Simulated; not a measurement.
# RbCl (001) on Al(100): work function and capacitance, part 2 of 5

Aim: how a film of RbCl (001) changes the work function of Al(100), and how thick it looks to a field.

Plane-wave DFT, PBE-D3(BJ), built-in PAW (the session's first sound run).

So far, work function, upper face (eV): step 2 (the bare metal) 4.39.

### 3. Film on the metal, relaxed, 24 atoms, units 1

System of this step: 1 unit of RbCl (001) on Al(100). The cell holds 24 atoms: 20 Al, 2 Rb and 2 Cl. Its edges and angles: a = 6.580 Å, b = 6.580 Å, c = 26.286 Å, α = 90.0°, β = 90.0°, γ = 90.0°. Regions: metal, 20 atoms (20 Al); film, 4 atoms (2 Rb and 2 Cl). Vacuum lies along c.

The structure is relaxed first, because levels and dipoles at a surface follow the positions of the outer atoms.

Input file input.yaml:

```yaml
crystal:
  lattice:
    - [6.5799999997, 0.0, 0.0]
    - [0.0, 6.5799999997, 0.0]
    - [0.0, 0.0, 26.2858666564]
  atoms:
    - { symbol: Al, position: [0.1, 0.7, 0.3423893196] }
    - { symbol: Al, position: [0.3, 0.1, 0.3423893196] }
    - { symbol: Al, position: [0.5, 0.5, 0.3423893196] }
    - { symbol: Al, position: [0.7, 0.9, 0.3423893196] }
    - { symbol: Al, position: [0.9, 0.3, 0.3423893196] }
    - { symbol: Al, position: [0.0, 0.0, 0.4177703439] }
    - { symbol: Al, position: [0.2, 0.4, 0.4177703439] }
    - { symbol: Al, position: [0.4, 0.8, 0.4177703439] }
    - { symbol: Al, position: [0.6, 0.2, 0.4177703439] }
    - { symbol: Al, position: [0.8, 0.6, 0.4177703439] }
    - { symbol: Al, position: [0.1, 0.7, 0.4931513681] }
    - { symbol: Al, position: [0.3, 0.1, 0.4931513681] }
    - { symbol: Al, position: [0.5, 0.5, 0.4931513681] }
    - { symbol: Al, position: [0.7, 0.9, 0.4931513681] }
    - { symbol: Al, position: [0.9, 0.3, 0.4931513681] }
    - { symbol: Al, position: [0.0, 0.0, 0.5685323924] }
    - { symbol: Al, position: [0.2, 0.4, 0.5685323924] }
    - { symbol: Al, position: [0.4, 0.8, 0.5685323924] }
    - { symbol: Al, position: [0.6, 0.2, 0.5685323924] }
    - { symbol: Al, position: [0.8, 0.6, 0.5685323924] }
    - { symbol: Rb, position: [0.0, 0.5, 0.6576106804] }
    - { symbol: Rb, position: [0.5, 0.0, 0.6576106804] }
    - { symbol: Cl, position: [0.0, 0.0, 0.6576106804] }
    - { symbol: Cl, position: [0.5, 0.5, 0.6576106804] }
kpoints:
  mp_grid: { grid: [6, 6, 1] }
hamiltonian:
  xc: pbe
  dispersion: d3bj
scf:
  occupations: { method: fermi_dirac, width: 0.1 }
  convergence: { dr2_threshold: 1.0e-09 }
efield:
  axis: 3
  dipole_correction: true
  ramp_position: 0.97
  ramp_width: 0.06
relax:
  f_tol: 0.01
  max_steps: 90
  constraints: [{ sites: [0, 1, 2, 3, 4, 5, 6, 7, 8, 9] }]
output:
  write_potential: true
  write_density: true
  volumetric_format: npy
```

On the command line:

```bash
$ dft run input.yaml --threads 4 --pin off --max-ram 12288MiB --backend cpu --events-out ev --progress --plain --runs-dir out
```

Numbers of over 12 decimals in the logs are rounded to 6 here.

Output:

```text
[...]
Crystal: 24 atoms, lattice volume = 1138.083 Å³
Basis set: ecut = 420 eV, 22155 PW (Γ), exchange–correlation on 90×90×360 points (8 copies of the dense FFT grid, shifted against one another)
Bands: 70, of which v1, the nominal top of the filled ones, is band 46 counted from 1 (45 counted from 0)
Symmetry: 4 space group operations
[...]
k-points: 11 of 36
[...]
SCF iter   1: F=—  HF=-19448.033899 eV  |F-HF|=—  |Δ(HF+E_count)|=         —  Δρ=2.12e-3  dr2=9.22e-1  ethr=1.77e-3  p=0.405 e·Å  D=6.44e-2 V/Å  ΔV_dip=-1.69 eV  dr2_dipole=2.45e-1  V_vac-E_F(+/−)=2.50/4.19 eV  ⟨swp⟩=16.4  Hψ=5934  notcnv=0  defer=5
[...]
SCF iter   9: F=-19447.968200 eV  HF=-19447.968200 eV  |F-HF|=5.17e-10  |Δ(HF+E_count)|=   1.78e-8  Δρ=1.33e-7  dr2=3.12e-10  ethr=1.09e-12  p=0.503 e·Å  D=8.00e-2 V/Å  ΔV_dip=-2.10 eV  dr2_dipole=3.16e-12  V_vac-E_F(+/−)=2.25/4.35 eV  ⟨swp⟩=10.4  Hψ=5310  notcnv=0
SCF 1 converged in 9 iterations: F = -19447.968200 eV  dr2 = 3.12e-10
[...]
relax step   1: F+E_penalty+E_count = -19447.96819972 eV  Δ(F+E_penalty+E_count) = +0.000e0 eV  max|allowed force component| = 3.353e0 eV/Å  Δτ_max = 0.0000 Å  (9 SCF iters, accepted)
[...]
SCF iter   9: F=-19449.734850 eV  HF=-19449.734850 eV  |F-HF|=1.04e-9  |Δ(HF+E_count)|=   2.38e-8  Δρ=2.44e-7  dr2=9.17e-10  ethr=1.09e-12  p=0.553 e·Å  D=8.79e-2 V/Å  ΔV_dip=-2.31 eV  dr2_dipole=3.19e-11  V_vac-E_F(+/−)=2.05/4.36 eV  ⟨swp⟩=9.4  Hψ=5050  notcnv=0
SCF 2 converged in 9 iterations: F = -19449.734850 eV  dr2 = 9.17e-10
relax step   2: F+E_penalty+E_count = -19449.73485044 eV  Δ(F+E_penalty+E_count) = -1.767e0 eV  max|allowed force component| = 1.473e0 eV/Å  Δτ_max = 0.1950 Å  (9 SCF iters, accepted)
SCF iter   1: F=—  HF=-19450.558538 eV  |F-HF|=—  |Δ(HF+E_count)|=         —  Δρ=2.26e-3  dr2=3.57e-1  ethr=2.43e-3  p=0.553 e·Å  D=8.79e-2 V/Å  ΔV_dip=-2.31 eV  dr2_dipole=2.12e-2  V_vac-E_F(+/−)=2.06/4.37 eV  ⟨swp⟩=5.1  Hψ=2094  notcnv=0  defer=27
[...]
SCF iter  10: F=-19450.509803 eV  HF=-19450.509803 eV  |F-HF|=2.91e-11  |Δ(HF+E_count)|=   2.58e-9  Δρ=8.59e-8  dr2=1.64e-10  ethr=1.09e-12  p=0.538 e·Å  D=8.56e-2 V/Å  ΔV_dip=-2.25 eV  dr2_dipole=1.69e-11  V_vac-E_F(+/−)=2.12/4.37 eV  ⟨swp⟩=9.5  Hψ=4881  notcnv=0
SCF 3 converged in 10 iterations: F = -19450.509803 eV  dr2 = 1.64e-10
[...]
relax step   3: F+E_penalty+E_count = -19450.50980271 eV  Δ(F+E_penalty+E_count) = -7.750e-1 eV  max|allowed force component| = 6.466e-1 eV/Å  Δτ_max = 0.1948 Å  (10 SCF iters, accepted)
[... from here on, the SCF cycles and remarks between the steps are left out ...]
relax step   4: F+E_penalty+E_count = -19450.78656840 eV  Δ(F+E_penalty+E_count) = -2.768e-1 eV  max|allowed force component| = 4.265e-1 eV/Å  Δτ_max = 0.1950 Å  (9 SCF iters, accepted)
relax step   5: F+E_penalty+E_count = -19450.92908091 eV  Δ(F+E_penalty+E_count) = -1.425e-1 eV  max|allowed force component| = 3.339e-1 eV/Å  Δτ_max = 0.1966 Å  (9 SCF iters, accepted)
relax step   6: F+E_penalty+E_count = -19451.01897191 eV  Δ(F+E_penalty+E_count) = -8.989e-2 eV  max|allowed force component| = 2.665e-1 eV/Å  Δτ_max = 0.1945 Å  (9 SCF iters, accepted)
relax step   7: F+E_penalty+E_count = -19451.08375816 eV  Δ(F+E_penalty+E_count) = -6.479e-2 eV  max|allowed force component| = 2.117e-1 eV/Å  Δτ_max = 0.1942 Å  (9 SCF iters, accepted)
relax step   8: F+E_penalty+E_count = -19451.13146746 eV  Δ(F+E_penalty+E_count) = -4.771e-2 eV  max|allowed force component| = 1.477e-1 eV/Å  Δτ_max = 0.2000 Å  (9 SCF iters, accepted)
relax step   9: F+E_penalty+E_count = -19451.16401528 eV  Δ(F+E_penalty+E_count) = -3.255e-2 eV  max|allowed force component| = 9.704e-2 eV/Å  Δτ_max = 0.1994 Å  (9 SCF iters, accepted)
relax step  10: F+E_penalty+E_count = -19451.17862505 eV  Δ(F+E_penalty+E_count) = -1.461e-2 eV  max|allowed force component| = 3.788e-2 eV/Å  Δτ_max = 0.1951 Å  (9 SCF iters, accepted)
relax step  11: F+E_penalty+E_count = -19451.17676489 eV  Δ(F+E_penalty+E_count) = +1.860e-3 eV  max|allowed force component| = 8.428e-2 eV/Å  Δτ_max = 0.1079 Å  (9 SCF iters, rejected (line search))
relax step  12: F+E_penalty+E_count = -19451.18103810 eV  Δ(F+E_penalty+E_count) = -2.413e-3 eV  max|allowed force component| = 1.155e-2 eV/Å  Δτ_max = 0.0540 Å  (8 SCF iters, accepted)
SCF iter   1: F=—  HF=-19451.181733 eV  |F-HF|=—  |Δ(HF+E_count)|=         —  Δρ=1.84e-4  dr2=1.50e-3  ethr=2.00e-5  p=0.286 e·Å  D=4.54e-2 V/Å  ΔV_dip=-1.19 eV  dr2_dipole=9.16e-5  V_vac-E_F(+/−)=3.19/4.39 eV  ⟨swp⟩=2.2  Hψ=1678  notcnv=0  defer=33
[...]
SCF iter   8: F=-19451.181361 eV  HF=-19451.181361 eV  |F-HF|=2.18e-11  |Δ(HF+E_count)|=   2.80e-9  Δρ=1.13e-7  dr2=2.18e-10  ethr=1.09e-12  p=0.284 e·Å  D=4.52e-2 V/Å  ΔV_dip=-1.19 eV  dr2_dipole=5.03e-14  V_vac-E_F(+/−)=3.20/4.39 eV  ⟨swp⟩=9.0  Hψ=4676  notcnv=0
SCF 13 converged in 8 iterations: F = -19451.181361 eV  dr2 = 2.18e-10
relax step  13: F+E_penalty+E_count = -19451.18136061 eV  Δ(F+E_penalty+E_count) = -3.225e-4 eV  max|allowed force component| = 1.141e-3 eV/Å  Δτ_max = 0.0313 Å  (8 SCF iters, accepted)
NSCF: frozen V_eff on 11 k-points
[...]
SCF converged after 8 iterations
Free energy (F): -19451.181361 eV
[...]
Internal energy: -19450.859242 eV  (E = F + TS)
E sigma→0 (E₀):  -19451.020301 eV
Entropy (-TS):   -0.322118 eV (-13.422 meV/atom)
Fermi energy:    0.639373 eV
Dipole field:    D = 0.045189 V/Å  (p = 0.284214 e·Å, saw-weighted, corrected)
Work function:   Φ+ = 3.2015 eV   Φ− = 4.3893 eV
[...]
--- Forces (eV/Å), atoms counted from 1 ---
  atom   1  Al     0.02201175     0.02976680    -0.01303769
  atom   2  Al    -0.02976680     0.02201175    -0.01303769
  atom   3  Al    -0.00000000    -0.00000000    -0.04481601
  atom   4  Al     0.02976680    -0.02201175    -0.01303769
  atom   5  Al    -0.02201175    -0.02976680    -0.01303769
  atom   6  Al     0.00000000     0.00000000     0.05322111
  atom   7  Al    -0.00784817     0.02318638     0.00993976
  atom   8  Al     0.02318638     0.00784817     0.00993976
  atom   9  Al    -0.02318638    -0.00784817     0.00993976
  atom  10  Al     0.00784817    -0.02318638     0.00993976
  atom  11  Al    -0.00002870    -0.00052591     0.00031892
  atom  12  Al     0.00052591    -0.00002870     0.00031892
  atom  13  Al    -0.00000000     0.00000000     0.00006786
  atom  14  Al    -0.00052591     0.00002870     0.00031892
  atom  15  Al     0.00002870     0.00052591     0.00031892
  atom  16  Al     0.00000000    -0.00000000     0.00087442
  atom  17  Al     0.00021851    -0.00078554     0.00010227
  atom  18  Al    -0.00078554    -0.00021851     0.00010227
  atom  19  Al     0.00078554     0.00021851     0.00010227
  atom  20  Al    -0.00021851     0.00078554     0.00010227
  atom  21  Rb    -0.00000000     0.00000000     0.00007158
  atom  22  Rb     0.00000000     0.00000000     0.00007158
  atom  23  Cl    -0.00000000     0.00000000     0.00114064
  atom  24  Cl    -0.00000000    -0.00000000     0.00008785
  max |Σ_I F_I| component: 1.21e-5 eV/Å
--- Band table (eV; the first three rows and the last of 11) ---
  k-point 0: bands = [... 42 lower, -0.1116, -0.1116, 0.1741, 0.5713, 0.5713, 0.5780, 0.6332, 1.9936, ... 20 higher]
  k-point 1: bands = [... 42 lower, -0.5520, -0.4988, 0.1226, 0.2986, 1.2010, 1.3342, 1.4613, 1.5565, ... 20 higher]
  k-point 2: bands = [... 42 lower, 0.0621, 0.2382, 0.3724, 0.3999, 0.6146, 0.8657, 1.3575, 1.4700, ... 20 higher]
  k-point 10: bands = [... 42 lower, -0.1607, -0.1202, -0.0895, -0.0895, 0.6352, 0.6585, 0.6693, 0.6693, ... 20 higher]
--- Relaxed structure (13 steps of the walk, 12 accepted, 0 SCFs on fresh bases) ---
  F+E_penalty+E_count = -19451.18136061 eV   max|allowed force component| = 1.141e-3 eV/Å
  atoms:
    - { symbol: Al, position: [0.1, 0.7, 0.342389] }
    - { symbol: Al, position: [0.3, 0.1, 0.342389] }
    - { symbol: Al, position: [0.5, 0.5, 0.342389] }
    - { symbol: Al, position: [0.7, 0.9, 0.342389] }
    - { symbol: Al, position: [0.9, 0.3, 0.342389] }
    - { symbol: Al, position: [0.0, 0.0, 0.417770] }
    - { symbol: Al, position: [0.2, 0.4, 0.417770] }
    - { symbol: Al, position: [0.4, 0.8, 0.417770] }
    - { symbol: Al, position: [0.6, 0.2, 0.417770] }
    - { symbol: Al, position: [0.8, 0.6, 0.417770] }
    - { symbol: Al, position: [0.098232, 0.702242, 0.492052] }
    - { symbol: Al, position: [0.297758, 0.098232, 0.492052] }
    - { symbol: Al, position: [0.5, 0.5, 0.490465] }
    - { symbol: Al, position: [0.702242, 0.901768, 0.492052] }
    - { symbol: Al, position: [0.901768, 0.297758, 0.492052] }
    - { symbol: Al, position: [0, 0, 0.575058] }
    - { symbol: Al, position: [0.201897, 0.402933, 0.565071] }
    - { symbol: Al, position: [0.402933, 0.798103, 0.565071] }
    - { symbol: Al, position: [0.597067, 0.201897, 0.565071] }
    - { symbol: Al, position: [0.798103, 0.597067, 0.565071] }
    - { symbol: Rb, position: [0, 0.5, 0.697255] }
    - { symbol: Rb, position: [0.5, 0, 0.697255] }
    - { symbol: Cl, position: [0, 0, 0.670961] }
    - { symbol: Cl, position: [0.5, 0.5, 0.722834] }
```

Run time: 4.6 min. Hardware: 4 threads of Arm Neoverse V1, shared host; peak memory 2.1 GiB; 18 min of CPU time.

Relaxation path:

```csv
step,energy less that of the first step (eV),largest force component (eV/Å)
1,0.0000,3.3529
2,-1.7667,1.4735
3,-2.5416,0.6466
4,-2.8184,0.4265
5,-2.9609,0.3339
6,-3.0508,0.2665
7,-3.1156,0.2117
8,-3.1633,0.1477
9,-3.1958,0.0970
10,-3.2104,0.0379
11,-3.2086,0.0843
12,-3.2128,0.0115
13,-3.2132,0.0011
```

Relaxation step 11 was tried and not accepted.

Forces are held to the 4 operations that the run works with; a distortion that breaks them can't arise in this run.

The atoms that moved most (Å):

```
atom      dx      dy      dz  length
Cl24   0.000   0.000   1.714   1.714
Rb21   0.000   0.000   1.042   1.042
Rb22   0.000   0.000   1.042   1.042
Cl23   0.000   0.000   0.351   0.351
Al16   0.000   0.000   0.172   0.172
Al19  -0.019   0.012  -0.091   0.094
Al17   0.012   0.019  -0.091   0.094
Al20  -0.012  -0.019  -0.091   0.094
```

The relaxed structure:

```cif
data_structure
_symmetry_space_group_name_H-M 'P 1'
_symmetry_Int_Tables_number 1
_cell_length_a 6.5800
_cell_length_b 6.5800
_cell_length_c 26.2859
_cell_angle_alpha 90.000
_cell_angle_beta 90.000
_cell_angle_gamma 90.000
_cell_volume 1138.08
loop_
_atom_site_label
_atom_site_type_symbol
_atom_site_fract_x
_atom_site_fract_y
_atom_site_fract_z
_atom_site_occupancy
Al1 Al 0.10000 0.70000 0.34239 1
Al2 Al 0.30000 0.10000 0.34239 1
Al3 Al 0.50000 0.50000 0.34239 1
Al4 Al 0.70000 0.90000 0.34239 1
Al5 Al 0.90000 0.30000 0.34239 1
Al6 Al 0.00000 0.00000 0.41777 1
Al7 Al 0.20000 0.40000 0.41777 1
Al8 Al 0.40000 0.80000 0.41777 1
Al9 Al 0.60000 0.20000 0.41777 1
Al10 Al 0.80000 0.60000 0.41777 1
Al11 Al 0.09823 0.70224 0.49205 1
Al12 Al 0.29776 0.09823 0.49205 1
Al13 Al 0.50000 0.50000 0.49047 1
Al14 Al 0.70224 0.90177 0.49205 1
Al15 Al 0.90177 0.29776 0.49205 1
Al16 Al 0.00000 0.00000 0.57506 1
Al17 Al 0.20190 0.40293 0.56507 1
Al18 Al 0.40293 0.79810 0.56507 1
Al19 Al 0.59707 0.20190 0.56507 1
Al20 Al 0.79810 0.59707 0.56507 1
Rb21 Rb 0.00000 0.50000 0.69726 1
Rb22 Rb 0.50000 0.00000 0.69726 1
Cl23 Cl 0.00000 0.00000 0.67096 1
Cl24 Cl 0.50000 0.50000 0.72283 1
```

This step gave:

```yaml
energy_at_zero_smearing: -19451.0203 eV
work_function_upper_face: 3.201 eV
work_function_lower_face: 4.389 eV
dipole_along_the_normal: 0.2842 e·Å
step_between_the_vacuum_levels: -1.188 eV
```

Running mean over 1.981 and then 3.29 Å of the planar mean; the ramp of the sawtooth is left out. Electron's electrostatic potential energy less the Fermi level against z:

```csv
z (Å),electron's electrostatic potential energy less the Fermi level (eV)
4,4.39
5,4.35
6,3.96
7,2.35
8,-0.165
9,-2.62
10,-4.09
11,-4.42
12,-4.45
13,-4.41
14,-4.03
15,-2.69
16,-1.62
17,-1.91
18,-2.44
19,-1.93
20,0.248
21,2.42
22,3.12
23,3.20
```

The relaxation took 13 steps and lowered the energy by 3.2 eV; the largest force on the free atoms ends at 0.0011 eV/Å.

The work function is now 3.20 eV, -1.19 eV from the bare metal.

### 4. Atoms held, 24 atoms, units 1, field 0.1 V/Å

A sawtooth potential applies the field, turning back in the middle of the vacuum. With the dipole correction the typed value is the field outside the slab. The induced dipole is small, so the SCF threshold is tight.

Input file input.yaml:

```yaml
crystal:
  lattice:
    - [6.5799999997, 0.0, 0.0]
    - [0.0, 6.5799999997, 0.0]
    - [0.0, 0.0, 26.2858666564]
  atoms:
    - { symbol: Al, position: [0.1, 0.7, 0.3423893196] }
    - { symbol: Al, position: [0.3, 0.1, 0.3423893196] }
    - { symbol: Al, position: [0.5, 0.5, 0.3423893196] }
    - { symbol: Al, position: [0.7, 0.9, 0.3423893196] }
    - { symbol: Al, position: [0.9, 0.3, 0.3423893196] }
    - { symbol: Al, position: [0.0, 0.0, 0.4177703439] }
    - { symbol: Al, position: [0.2, 0.4, 0.4177703439] }
    - { symbol: Al, position: [0.4, 0.8, 0.4177703439] }
    - { symbol: Al, position: [0.6, 0.2, 0.4177703439] }
    - { symbol: Al, position: [0.8, 0.6, 0.4177703439] }
    - { symbol: Al, position: [0.098231765, 0.7022415349, 0.4920517449] }
    - { symbol: Al, position: [0.2977584651, 0.098231765, 0.4920517449] }
    - { symbol: Al, position: [0.5, 0.5, 0.4904654136] }
    - { symbol: Al, position: [0.7022415349, 0.901768235, 0.4920517449] }
    - { symbol: Al, position: [0.901768235, 0.2977584651, 0.4920517449] }
    - { symbol: Al, position: [0.0, 0.0, 0.5750582498] }
    - { symbol: Al, position: [0.2018974207, 0.4029332696, 0.5650714981] }
    - { symbol: Al, position: [0.4029332696, 0.7981025793, 0.5650714981] }
    - { symbol: Al, position: [0.5970667304, 0.2018974207, 0.5650714981] }
    - { symbol: Al, position: [0.7981025793, 0.5970667304, 0.5650714981] }
    - { symbol: Rb, position: [0.0, 0.5, 0.6972551359] }
    - { symbol: Rb, position: [0.5, 0.0, 0.6972551359] }
    - { symbol: Cl, position: [0.0, 0.0, 0.6709611007] }
    - { symbol: Cl, position: [0.5, 0.5, 0.7228336357] }
kpoints:
  mp_grid: { grid: [6, 6, 1] }
hamiltonian:
  xc: pbe
  dispersion: d3bj
scf:
  occupations: { method: fermi_dirac, width: 0.1 }
  convergence: { dr2_threshold: 1.0e-10 }
efield:
  axis: 3
  dipole_correction: true
  ramp_position: 0.97
  ramp_width: 0.06
  amplitude: 0.1
output:
  write_potential: true
  write_density: true
  volumetric_format: npy
```

Output:

```text
[...]
Crystal: 24 atoms, lattice volume = 1138.083 Å³
Basis set: ecut = 420 eV, 22155 PW (Γ)
Bands: 70, of which v1, the nominal top of the filled ones, is band 46 counted from 1 (45 counted from 0)
Symmetry: 4 space group operations
[...]
k-points: 11 of 36
[...]
SCF iter   1: F=—  HF=-19454.960398 eV  |F-HF|=—  |Δ(HF+E_count)|=         —  Δρ=1.72e-2  dr2=2.26e1  ethr=3.10e-3  p=0.300 e·Å  D=4.77e-2 V/Å  ΔV_dip=-1.25 eV  dr2_dipole=1.86e-2  V_vac-E_F(+/−)=6.83/5.68 eV  ⟨swp⟩=8.4  Hψ=4387  notcnv=0  defer=10
[...]
SCF iter  13: F=-19451.223749 eV  HF=-19451.223749 eV  |F-HF|=3.64e-12  |Δ(HF+E_count)|=  3.64e-11  Δρ=2.82e-8  dr2=1.86e-11  ethr=1.00e-12  p=0.554 e·Å  D=8.81e-2 V/Å  ΔV_dip=-2.32 eV  dr2_dipole=2.62e-13  V_vac-E_F(+/−)=3.83/3.74 eV  ⟨swp⟩=31.6  Hψ=4383  notcnv=0
SCF 1 converged in 13 iterations: F = -19451.223749 eV  dr2 = 1.86e-11
[...]
SCF converged after 13 iterations
Free energy (F): -19451.223749 eV
[...]
Internal energy: -19450.901438 eV  (E = F + TS)
E sigma→0 (E₀):  -19451.062593 eV
Entropy (-TS):   -0.322310 eV (-13.430 meV/atom)
Fermi energy:    0.621294 eV
Dipole field:    D = 0.088143 V/Å  (p = 0.554372 e·Å, saw-weighted, corrected)
Work function:   not extracted (applied field tilts the vacuum); planar V_es + V_field profile in the machine report
[...]
--- Band table (eV; the first three rows and the last of 11) ---
  k-point 0: bands = [... 42 lower, -0.1296, -0.1296, 0.1572, 0.5537, 0.5537, 0.5600, 0.6148, 1.9751, ... 20 higher]
  k-point 1: bands = [... 42 lower, -0.5698, -0.5149, 0.1050, 0.2807, 1.1832, 1.3157, 1.4433, 1.5387, ... 20 higher]
  k-point 2: bands = [... 42 lower, 0.0441, 0.2203, 0.3541, 0.3819, 0.5970, 0.8474, 1.3400, 1.4520, ... 20 higher]
  k-point 10: bands = [... 42 lower, -0.1788, -0.1377, -0.1074, -0.1074, 0.6170, 0.6408, 0.6496, 0.6496, ... 20 higher]
```

The job ended after 44 s (4 threads; peak memory 2.3 GiB).

Numbers from this step:

```
energy at zero smearing : -19451.0626 eV
dipole along the normal : 0.5544 e·Å
```

The dipole is 0.554 e·Å.

### 5. Single point, 24 atoms, units 1, field -0.1 V/Å

input.yaml, as its differences from that of step 4:

```diff
@@ -43,3 +43,3 @@
   ramp_width: 0.06
-  amplitude: 0.1
+  amplitude: -0.1
 output:
```

Output:

```text
[...]
Crystal: 24 atoms, lattice volume = 1138.083 Å³
Basis set: ecut = 420 eV, 22155 PW (Γ)
Bands: 70, of which v1, the nominal top of the filled ones, is band 46 counted from 1 (45 counted from 0)
Symmetry: 4 space group operations
[...]
k-points: 11 of 36
[...]
SCF iter   1: F=—  HF=-19454.991873 eV  |F-HF|=—  |Δ(HF+E_count)|=         —  Δρ=1.72e-2  dr2=2.32e1  ethr=3.10e-3  p=-0.300 e·Å  D=-4.77e-2 V/Å  ΔV_dip=1.25 eV  dr2_dipole=4.40e-3  V_vac-E_F(+/−)=5.79/6.95 eV  ⟨swp⟩=8.5  Hψ=4421  notcnv=0  defer=10
[...]
SCF iter  13: F=-19451.166911 eV  HF=-19451.166911 eV  |F-HF|=0.00e0  |Δ(HF+E_count)|=  3.27e-11  Δρ=3.74e-8  dr2=2.95e-11  ethr=1.00e-12  p=0.014 e·Å  D=2.21e-3 V/Å  ΔV_dip=-0.06 eV  dr2_dipole=1.15e-13  V_vac-E_F(+/−)=2.51/4.99 eV  ⟨swp⟩=36.5  Hψ=4357  notcnv=0
SCF 1 converged in 13 iterations: F = -19451.166911 eV  dr2 = 2.95e-11
[...]
SCF converged after 13 iterations
Free energy (F): -19451.166911 eV
[...]
Internal energy: -19450.844977 eV  (E = F + TS)
E sigma→0 (E₀):  -19451.005944 eV
Entropy (-TS):   -0.321934 eV (-13.414 meV/atom)
Fermi energy:    0.656058 eV
Dipole field:    D = 0.002209 V/Å  (p = 0.013896 e·Å, saw-weighted, corrected)
Work function:   not extracted (applied field tilts the vacuum); planar V_es + V_field profile in the machine report
[...]
--- Band table (eV; the first three rows and the last of 11) ---
  k-point 0: bands = [... 42 lower, -0.0950, -0.0950, 0.1895, 0.5874, 0.5874, 0.5945, 0.6501, 2.0107, ... 20 higher]
  k-point 1: bands = [... 42 lower, -0.5356, -0.4840, 0.1389, 0.3150, 1.2174, 1.3512, 1.4779, 1.5728, ... 20 higher]
  k-point 2: bands = [... 42 lower, 0.0788, 0.2547, 0.3894, 0.4165, 0.6308, 0.8826, 1.3736, 1.4866, ... 20 higher]
  k-point 10: bands = [... 42 lower, -0.1440, -0.1042, -0.0729, -0.0729, 0.6521, 0.6746, 0.6876, 0.6876, ... 20 higher]
```

Elapsed: 47 s, on 4 threads; peak memory 2.3 GiB; 3.1 min of CPU time.

Numbers from this step:

- energy at zero smearing: -19451.0059 eV
- dipole along the normal: 0.01390 e·Å

The dipole is 0.0139 e·Å.

[end of part 2 of 5]

[Logs are printed without paths, hosts, clocks, repeated set-up lines and the standing remarks that a program may print on its own settings, such as how far it seeks lower states.]

[Hosts, paths, dates, database ids (printed as entryN), source tags and the programs' standing remarks are cut or masked in the printed files.]

[Maps of the electrostatic potential energy from the program leave out the sawtooth potential of an applied field or a dipole correction, so their vacuum need not be flat; planar profiles and work functions include it.]
